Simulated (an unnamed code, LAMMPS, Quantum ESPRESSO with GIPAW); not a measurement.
# 29Si and 11B NMR of a model of amorphous boron-doped silica, part 4 of 4

LAMMPS, the unnamed code and Quantum ESPRESSO with GIPAW; PBE.

So far. Step 3 (Electric field gradients): The largest coupling is 7.2 MHz, on O39 (bridging Si-O-Si).

## (7) A run with a fault

Level of this step: DFT, PBE, plane-wave PAW (pslibrary 1.0.0 recipes), scalar-relativistic, GIPAW shieldings (Quantum ESPRESSO with GIPAW).

Contents of scf.in:

```
&control
  calculation = 'scf'
  prefix = 'x'
  outdir = './tmp/'
  pseudo_dir = './'
/
&system
  ibrav = 0
  nat = 43
  ntyp = 3
  ecutwfc = 20
  ecutrho = 240
  nbnd = 112
  nosym = .true.
/
&electrons
  conv_thr = 1.0d-09
  mixing_beta = 0.7
  electron_maxstep = 100
/
ATOMIC_SPECIES
  Si 28.085 Si.pbe-n-kjpaw_psl.1.0.0-gipaw.UPF
  B 10.810 B.pbe-n-kjpaw_psl.1.0.0-gipaw.UPF
  O 15.999 O.pbe-n-kjpaw_psl.1.0.0-gipaw.UPF
CELL_PARAMETERS angstrom
  8.94005907 0.22198762 -0.09775390
  0.22198762 8.31874125 -0.09749424
  -0.09775390 -0.09749424 8.15736533
ATOMIC_POSITIONS crystal
  Si 0.84599095 0.87956373 0.43916194
  Si 0.07192302 0.96917659 0.20855218
[... 35 atom lines left out ...]
  O 0.15745838 0.88284387 0.05256208
  O 0.40398947 0.80842166 0.87020336
  O 0.62956065 0.12342745 0.75478985
  O 0.00963674 0.36011213 0.96525978
  O 0.04070219 0.60138960 0.78117228
  O 0.68120961 0.81312609 0.39221373
K_POINTS crystal
  1
  0.25 0.25 0.25 1
```

Contents of nmr.in:

```
&inputgipaw
  job = 'nmr'
  prefix = 'x'
  tmp_dir = './tmp/'
  restart_mode = 'from_scratch'
  verbosity = 'low'
  q_gipaw = 0.01
  spline_ps = .true.
  conv_threshold = 1.0d-12
  use_nmr_macroscopic_shape = .false.
  pawproj(1) = .true.
  pawproj(2) = .true.
  pawproj(3) = .true.
/
```

The run is started by

```sh
$ mpirun -np 5 gipaw.x -in nmr.in > nmr.out
```

Log:

```text
[banner, memory and clock lines left out]
[a note of our patched build left out]

     Parallelizing q-star over 1 images

     IMPORTANT: XC functional enforced from input :
     Exchange-correlation= PBE
                           (   1   4   3   4   0   0   0)
     Any further DFT definition will be discarded
     Please, verify this is what you really want

     Check: negative core charge=   -0.000011

     negative rho (up, down):  4.679E-03 0.000E+00
[...]
alpha_pv=     49.8247 eV

     spline_ps is .false., expect some extrapolation errors

     q-space interpolation up to    24.00 Rydberg

     GIPAW job: nmr
     NMR macroscopic correction: no
[...]
Computing the magnetic susceptibility     isolve=0    ethr=  0.1000E-11
     Starting from scratch
     k-point #    1 of     1      pool #  1

     End of magnetic susceptibility calculation

     f-sum rule (1st term):
          -207.3115          0.0514          0.3414
             0.0634       -207.2442          0.3232
             0.3320          0.3332       -207.2813

     f-sum rule (2nd term):
            -3.3479         -0.0045         -0.0116
            -0.0036         -3.3272          0.0051
            -0.0124          0.0034         -3.3475

     f-sum rule (should be  -230.0804):
          -210.6593          0.0469          0.3298
             0.0597       -210.5714          0.3283
             0.3196          0.3365       -210.6287

[... susceptibilities left out ...]
     Contributions to the NMR chemical shifts: -------------------------------

     Macroscopic shape contribution in ppm:                    0.00
             0.0000          0.0000          0.0000
             0.0000          0.0000          0.0000
             0.0000          0.0000          0.0000

     Core contribution in ppm:

     Atom  1  Si  pos: (  0.862712  0.834346  0.381731)  core sigma:         837.79
     Atom  2  Si  pos: (  0.093673  0.901001  0.178872)  core sigma:         837.79
[...]
Atom 12  B   pos: (  0.668939  0.494103  0.564356)  core sigma:         165.26
     Atom 13  B   pos: (  0.968814  0.213097  0.921667)  core sigma:         165.26
     Atom 14  B   pos: (  0.268015  0.187402  0.662084)  core sigma:         165.26
     Atom 15  B   pos: (  0.048252  0.678766  0.620047)  core sigma:         165.26
     Atom 16  O   pos: (  0.431992  0.354588  0.186294)  core sigma:         271.07
     Atom 17  O   pos: (  0.750245  0.363352  0.576911)  core sigma:         271.07
[...]
Bare contribution in ppm:

     Atom  1  Si  pos: (  0.862712  0.834346  0.381731)  bare sigma:         -27.93
[...]
Atom  2  Si  pos: (  0.093673  0.901001  0.178872)  bare sigma:         -29.14
[...]
Atom 26  O   pos: (  0.948933  0.715664  0.491526)  Total sigma:         334.36
[...]
O      26    anisotropy:    -41.36    eta:    0.6327
[...]
Atom 27  O   pos: (  0.690770  0.822314  0.856470)  Total sigma:         348.84
[...]
O      27    anisotropy:     26.68    eta:    0.6847
[...]
Atom 28  O   pos: (  0.675662  0.607118  0.668419)  Total sigma:         324.24
[...]
O      28    anisotropy:    -36.69    eta:    0.7403
[...]
Atom 29  O   pos: (  0.427128  0.648636  0.231685)  Total sigma:         336.79
[...]
O      29    anisotropy:     36.65    eta:    0.5175
[...]
Atom 30  O   pos: (  0.606022  0.208502  0.378280)  Total sigma:         337.67
[...]
O      30    anisotropy:     44.54    eta:    0.4514
[...]
Atom 31  O   pos: (  0.045162  0.148736  0.150057)  Total sigma:         319.78
[...]
O      31    anisotropy:    -41.68    eta:    0.4489
[...]
Atom 32  O   pos: (  0.302850  0.146491  0.519240)  Total sigma:         331.02
[...]
O      32    anisotropy:    -35.04    eta:    0.3064
[...]
Atom 33  O   pos: (  0.440162  0.805027  0.469330)  Total sigma:         338.29
[...]
O      33    anisotropy:    -27.85    eta:    0.7808
[...]
Atom 34  O   pos: (  0.935239  0.846386  0.213389)  Total sigma:         333.52
[...]
O      34    anisotropy:     30.51    eta:    0.2798
[...]
Atom 35  O   pos: (  0.622434  0.166752  0.074480)  Total sigma:         346.91
[...]
O      35    anisotropy:     45.08    eta:    0.1493
[...]
Atom 36  O   pos: (  0.242789  0.336206  0.686977)  Total sigma:         329.25
[...]
O      36    anisotropy:    -37.69    eta:    0.7991
[...]
Atom 37  O   pos: (  0.866006  0.123322  0.847638)  Total sigma:         326.33
[...]
O      37    anisotropy:    -46.02    eta:    0.7605
[...]
Atom 38  O   pos: (  0.178739  0.824521  0.036597)  Total sigma:         344.51
[...]
O      38    anisotropy:     37.76    eta:    0.8146
[...]
Atom 39  O   pos: (  0.414395  0.752502  0.780497)  Total sigma:         336.43
[...]
O      39    anisotropy:    -47.27    eta:    0.9693
[...]
Atom 40  O   pos: (  0.624143  0.122206  0.680229)  Total sigma:         336.59
[...]
O      40    anisotropy:     26.76    eta:    0.6414
[...]
Atom 41  O   pos: (  0.008021  0.324678  0.876397)  Total sigma:         337.70
[...]
O      41    anisotropy:    -46.57    eta:    0.4495
[...]
Atom 42  O   pos: (  0.047076  0.551883  0.705518)  Total sigma:         330.05
[...]
O      42    anisotropy:    -41.89    eta:    0.9327
[...]
Atom 43  O   pos: (  0.696855  0.768970  0.341434)  Total sigma:         347.06
[...]
O      43    anisotropy:     39.82    eta:    0.4833
[...]
```

The run ends without an error, but the fault (a cutoff far too low) moves σ_iso of O31 by +159.4 ppm. Its numbers are not to be used.

## (8) Results

- non-bridging anions per network cation: 0.00
- share of four-coordinate boron: 0 of 4
- 29Si in Q4: 11 atoms, mean δ_iso -104.7 ppm
- 11B, B with 3 neighbours: 4 atoms, mean δ_iso 11.7 ppm, mean P_Q 2.44 MHz
- 17O, bridging B-O-Si: 12 atoms, mean δ_iso 68.7 ppm, mean P_Q 6.64 MHz
- 17O, bridging Si-O-Si: 16 atoms, mean δ_iso 47.0 ppm, mean P_Q 6.39 MHz

The 43 atoms fall into 4 classes of surroundings; 29Si covers δ_iso -113.3 to -94.6 ppm over Q4. Over the 11 sites of class Q4, δ_iso falls with the mean bridging angle, by 0.92 ppm for each degree (correlation -0.95). The cell shrank by 3.7 % in volume. The shares of structural units belong to this one small cell, cooled at 100 K/ps, and are not those of a real glass; strain and the lack of motion tend to raise C_Q of tetrahedral and modifier sites. In tests on four oxide crystals this set-up gave field gradients 4 to 9 % above those of a second PAW code at oxygen, and 6 % below at Al in corundum. The response used a single k-point, (¼, ¼, ¼). In tests on three oxide cells of about 25 atoms that left errors of 1 to 3.5 ppm on Si and Al, under 1 ppm on B, Li and H and 5 to 12 ppm on O (r.m.s., against a shifted 2×2×2 mesh); other nuclei were not tested. Spans missed by up to 10 ppm on Si and Al and by tens of ppm on O, so none are given for anions.

[Banner, clock, file and message-heading lines were taken out of the pw.x and gipaw.x logs.]

[Logs are printed without paths, hosts, clocks, repeated set-up lines and the standing remarks that a program may print on its own settings, such as how far it seeks lower states.]

[Hosts, paths, dates, database ids (printed as entryN), source tags and the programs' standing remarks are cut or masked in the printed files.]

[Where a shifted k mesh is named, it is that of the shielding runs; field gradients and relaxations by the unnamed code can have run on the unshifted mesh.]

[This study's Quantum ESPRESSO runs used a patched development version (8.0dev).]
